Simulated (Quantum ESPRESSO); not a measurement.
## Magnetic state of MnS (Alabandite) from several starts

Does MnS (Alabandite) prefer parallel or opposed moments?

Main program and level: Quantum ESPRESSO 7.5; PBEsol with U = 4 eV on Mn d (ortho-atomic projectors); plane waves with GBRV 1.5 PBEsol potentials, no spin-orbit coupling.

### Step 1. The structure

Symmetry: Fm-3m, No. 225, cubic system. Conventional cell: a = 5.224 Å, b = 5.224 Å, c = 5.224 Å, α = 90.00°, β = 90.00°, γ = 90.00°. Mn has 6 S at 2.61 Å nearest. S has 6 Mn at 2.61 Å nearest. Farther neighbours and most contacts between anions are not listed.

As a file:

```cif
data_structure
_symmetry_space_group_name_H-M 'P 1'
_symmetry_Int_Tables_number 1
_cell_length_a 3.6936
_cell_length_b 3.6936
_cell_length_c 3.6936
_cell_angle_alpha 60.000
_cell_angle_beta 60.000
_cell_angle_gamma 60.000
_cell_volume 35.63
loop_
_atom_site_label
_atom_site_type_symbol
_atom_site_fract_x
_atom_site_fract_y
_atom_site_fract_z
_atom_site_occupancy
Mn1 Mn 0.00000 0.00000 0.00000 1
S2 S 0.50000 0.50000 0.50000 1
```

The cell comes from the Crystallography Open Database.

### Step 2. Start 1: ferro +

The signs are those of the starting moments on the seeded atoms, the atoms that are given a moment.

File pw.in:

```
&CONTROL
  calculation = 'scf'
  prefix = 'pwscf'
  outdir = './tmp'
  pseudo_dir = './pseudo'
  disk_io = 'nowf'
/
&SYSTEM
  ibrav = 0
  celldm(1) = 8
  nat = 2
  ntyp = 2
  ecutwfc = 40
  ecutrho = 280
  nbnd = 19
  occupations = 'smearing'
  smearing = 'fd'
  degauss = 0.00734986
  nspin = 2
  starting_magnetization(1) = 0.3
  starting_magnetization(2) = 0
/
&ELECTRONS
  conv_thr = 4d-09
  electron_maxstep = 150
  mixing_beta = 0.3
/
ATOMIC_SPECIES
Mn     54.9380 mn_pbesol_v1.5.uspp.F.UPF
S      32.0600 s_pbesol_v1.4.uspp.F.UPF
CELL_PARAMETERS alat
   0.0000000000000    0.6169483365372    0.6169483365372
   0.6169483365372    0.0000000000000    0.6169483365372
   0.6169483365372    0.6169483365372    0.0000000000000
ATOMIC_POSITIONS crystal
Mn      0.0000000000    0.0000000000    0.0000000000
S       0.5000000000    0.5000000000    0.5000000000
K_POINTS automatic
10 10 10 0 0 0
HUBBARD {ortho-atomic}
U Mn-3d 4.0000
```

Run with:

```sh
$ OMP_NUM_THREADS=1 mpirun -n 4 pw.x -nk 4 -in pw.in > pw.out
```

The program printed:

```text
Program PWSCF v.7.5 starts

     Message from routine setup:
     using ibrav=0 with symmetry is DISCOURAGED, use correct ibrav instead

     K-points division:     npool     =       4
     Subspace diagonalization in iterative solution of the eigenvalue problem:

     G-vector sticks info
     --------------------
     sticks:   dense  smooth     PW     G-vecs:    dense   smooth      PW
     Sum         955     535    163                19027     8099    1459

     Using Slab Decomposition

     bravais-lattice index     =            0
     lattice parameter (alat)  =       8.0000  a.u.
     unit-cell volume          =     240.4619 (a.u.)^3
     number of atoms/cell      =            2
     number of atomic types    =            2
     number of electrons       =        21.00
     number of Kohn-Sham states=           19
     kinetic-energy cutoff     =      40.0000  Ry
     charge density cutoff     =     280.0000  Ry
     scf convergence threshold =      4.0E-09
     mixing beta               =       0.3000
     number of iterations used =            8  plain     mixing
     Exchange-correlation= SLA  PW   PSX  PSC
                           (   1   4  10   8   0   0   0)
     Hubbard projectors: ortho-atomic
     Hubbard parameters of DFT+U (Dudarev formulation) in eV:
     U(Mn-3d) =  4.0000

     Internal variables: lda_plus_u =T, lda_plus_u_kind = 0

     Internal variables: orbital_resolved =F, hub_pot_fix =F, apply_U = F

     celldm(1)=   8.000000  celldm(2)=   0.000000  celldm(3)=   0.000000
     celldm(4)=   0.000000  celldm(5)=   0.000000  celldm(6)=   0.000000

     crystal axes: (cart. coord. in units of alat)
               a(1) = (   0.000000   0.616948   0.616948 )
               a(2) = (   0.616948   0.000000   0.616948 )
               a(3) = (   0.616948   0.616948   0.000000 )

     reciprocal axes: (cart. coord. in units 2 pi/alat)
               b(1) = ( -0.810441  0.810441  0.810441 )
               b(2) = (  0.810441 -0.810441  0.810441 )
               b(3) = (  0.810441  0.810441 -0.810441 )

     PseudoPot. # 1 for Mn read from file:
     mn_pbesol_v1.5.uspp.F.UPF
     Pseudo is Ultrasoft + core correction, Zval = 15.0
     Generated by new atomic code, or converted to UPF format
     Using radial grid of  859 points,  6 beta functions with:
                l(1) =   0
                l(2) =   0
                l(3) =   1
                l(4) =   1
                l(5) =   2
                l(6) =   2
     Q(r) pseudized with  8 coefficients,  rinner =    0.950   0.950   0.950
                                                       0.950   0.950

     PseudoPot. # 2 for S  read from file:
     s_pbesol_v1.4.uspp.F.UPF
     Pseudo is Ultrasoft + core correction, Zval =  6.0
     Generated by new atomic code, or converted to UPF format
     Using radial grid of  907 points,  6 beta functions with:
                l(1) =   0
                l(2) =   0
                l(3) =   1
                l(4) =   1
                l(5) =   2
                l(6) =   2
     Q(r) pseudized with  8 coefficients,  rinner =    1.300   1.300   1.300
                                                       1.300   1.300

     atomic species   valence    mass     pseudopotential
     Mn               15.00    54.93800     Mn( 1.00)
     S                 6.00    32.06000     S ( 1.00)

     Starting magnetic structure
     atomic species   magnetization
     Mn              0.300
     S               0.000

     48 Sym. Ops., with inversion, found

   Cartesian axes

     site n.     atom                  positions (alat units)
         1        Mn     tau(   1) = (   0.0000000   0.0000000   0.0000000  )
         2        S      tau(   2) = (   0.6169483   0.6169483   0.6169483  )

     number of k points=    47  Fermi-Dirac smearing, width (Ry)=  0.0073
                       cart. coord. in units 2pi/alat
        k(    1) = (   0.0000000   0.0000000   0.0000000), wk =   0.0010000
        k(    2) = (   0.0810441   0.0810441  -0.0810441), wk =   0.0080000
        k(    3) = (   0.1620881   0.1620881  -0.1620881), wk =   0.0080000
        k(    4) = (   0.2431322   0.2431322  -0.2431322), wk =   0.0080000
        k(    5) = (   0.3241763   0.3241763  -0.3241763), wk =   0.0080000
        [... 42 further k-points ...]

     Dense  grid:    19027 G-vectors     FFT dimensions: (  40,  40,  40)

     Smooth grid:     8099 G-vectors     FFT dimensions: (  30,  30,  30)

     Check: negative core charge=   -0.000037
     Generating pointlists ...
     new r_m :   0.2545 (alat units)  2.0359 (a.u.) for type    1
     new r_m :   0.2545 (alat units)  2.0359 (a.u.) for type    2

     Initial potential from superposition of free atoms

     starting charge      20.4999, renormalised to      21.0000

     STARTING HUBBARD OCCUPATIONS:

     =================== HUBBARD OCCUPATIONS ===================
     ------------------------ ATOM    1 ------------------------
     Tr[ns(  1)] (up, down, total) =   5.00000  0.00000  5.00000
     Atomic magnetic moment for atom   1 =   5.00000
     [... lines left out ...]
     Number of occupied Hubbard levels =    5.0000

     Atomic wfc used for Hubbard projectors are orthogonalized

     Starting wfcs are   17 randomized atomic wfcs +    2 random wfcs

     Self-consistent Calculation

     iteration #  1     ecut=    40.00 Ry     beta= 0.30
     Davidson diagonalization with overlap
     ethr =  1.00E-02,  avg # of iterations =  6.2

     =================== HUBBARD OCCUPATIONS ===================
     ------------------------ ATOM    1 ------------------------
     Tr[ns(  1)] (up, down, total) =   4.85906  0.13900  4.99806
     Atomic magnetic moment for atom   1 =   4.72007
     [... lines left out ...]
     Number of occupied Hubbard levels =    4.9981

     total energy              =    -235.00451913 Ry
     estimated scf accuracy    <       0.48536710 Ry

     total magnetization       =     5.00 Bohr mag/cell
     absolute magnetization    =     5.00 Bohr mag/cell

     iteration #  2     ecut=    40.00 Ry     beta= 0.30
     Davidson diagonalization with overlap
     ethr =  2.31E-03,  avg # of iterations =  1.6

     total energy              =    -235.08757947 Ry
     estimated scf accuracy    <       0.02243043 Ry

     total magnetization       =     5.00 Bohr mag/cell
     absolute magnetization    =     5.00 Bohr mag/cell

     iteration #  3     ecut=    40.00 Ry     beta= 0.30
     Davidson diagonalization with overlap
     ethr =  1.07E-04,  avg # of iterations =  4.1

     negative rho (up, down):  0.000E+00 4.065E-04

     total energy              =    -235.09498315 Ry
     estimated scf accuracy    <       0.00893403 Ry

     total magnetization       =     5.00 Bohr mag/cell
     absolute magnetization    =     5.00 Bohr mag/cell

     [... further iterations left out ...]

     iteration #  7     ecut=    40.00 Ry     beta= 0.30
     Davidson diagonalization with overlap
     ethr =  1.89E-07,  avg # of iterations =  1.4

     negative rho (up, down):  0.000E+00 4.466E-04

     total energy              =    -235.09569087 Ry
     estimated scf accuracy    <       0.00001081 Ry

     total magnetization       =     5.00 Bohr mag/cell
     absolute magnetization    =     5.00 Bohr mag/cell

     iteration #  8     ecut=    40.00 Ry     beta= 0.30
     Davidson diagonalization with overlap
     ethr =  5.15E-08,  avg # of iterations =  2.0

     negative rho (up, down):  0.000E+00 4.464E-04

     total energy              =    -235.09569453 Ry
     estimated scf accuracy    <       0.00000081 Ry

     total magnetization       =     5.00 Bohr mag/cell
     absolute magnetization    =     5.00 Bohr mag/cell

     iteration #  9     ecut=    40.00 Ry     beta= 0.30
     Davidson diagonalization with overlap
     ethr =  3.88E-09,  avg # of iterations =  2.5

     negative rho (up, down):  0.000E+00 4.460E-04

     total energy              =    -235.09569467 Ry
     estimated scf accuracy    <       0.00000009 Ry

     total magnetization       =     5.00 Bohr mag/cell
     absolute magnetization    =     5.00 Bohr mag/cell

     iteration # 10     ecut=    40.00 Ry     beta= 0.30
     Davidson diagonalization with overlap
     ethr =  4.46E-10,  avg # of iterations =  2.6

     negative rho (up, down):  0.000E+00 4.459E-04

     Magnetic moment per site  (integrated on atomic sphere of radius R)
     atom   1 (R=0.254)  charge= 13.1470  magn=  4.5054
     atom   2 (R=0.254)  charge=  4.7090  magn=  0.1097

     End of self-consistent calculation

     =================== HUBBARD OCCUPATIONS ===================
     ------------------------ ATOM    1 ------------------------
     Tr[ns(  1)] (up, down, total) =   4.97111  0.26125  5.23236
     Atomic magnetic moment for atom   1 =   4.70986
     [... lines left out ...]
     Number of occupied Hubbard levels =    5.2324

     [... lines left out ...]
     the Fermi energy is    10.4021 ev

!    total energy              =    -235.09569471 Ry
     estimated scf accuracy    <          8.0E-10 Ry
     smearing contrib. (-TS)   =      -0.00002711 Ry
     internal energy E=F+TS    =    -235.09566760 Ry

     The total energy is F=E-TS. E is the sum of the following terms:
     one-electron contribution =    -133.12038851 Ry
     hartree contribution      =      73.96193193 Ry
     xc contribution           =     -34.87895635 Ry
     ewald contribution        =    -141.09780736 Ry
     Hubbard energy            =       0.03955269 Ry

     total magnetization       =     5.00 Bohr mag/cell
     absolute magnetization    =     5.00 Bohr mag/cell

     convergence has been achieved in  10 iterations

=------------------------------------------------------------------------------=
   JOB DONE.
=------------------------------------------------------------------------------=
```

Run time: 8.9 s. Hardware: 4 MPI ranks of Arm Neoverse V2, shared host; peak memory 0.33 GiB; 35 s of CPU time.

Spin moment in the atom's sphere by atom:

```
atom  spin moment in the atom's sphere (μB)
 Mn1                                   4.51
  S2                                   0.11
```

Numbers from this step:

| Quantity | Value |
| --- | --- |
| smearing term TS | 3.69e-4 eV |
| magnetization | 5 μB |
| absolute magnetization | 5 μB |
| final state | ferromagnetic |

(Part 1 of 2 ends here.)

[Logs and program files are shortened in this print: banners, set-up blocks, solver, clock and traceback lines can be left out without a mark of their own.]

[Logs are printed without paths, hosts, clocks, repeated set-up lines and the standing remarks that a program may print on its own settings, such as how far it seeks lower states.]

[Hosts, paths, dates, database ids (printed as entryN), source tags and the programs' standing remarks are cut or masked in the printed files.]

[Where a cell is said to come from a database of computed structures, the database is the Materials Project.]
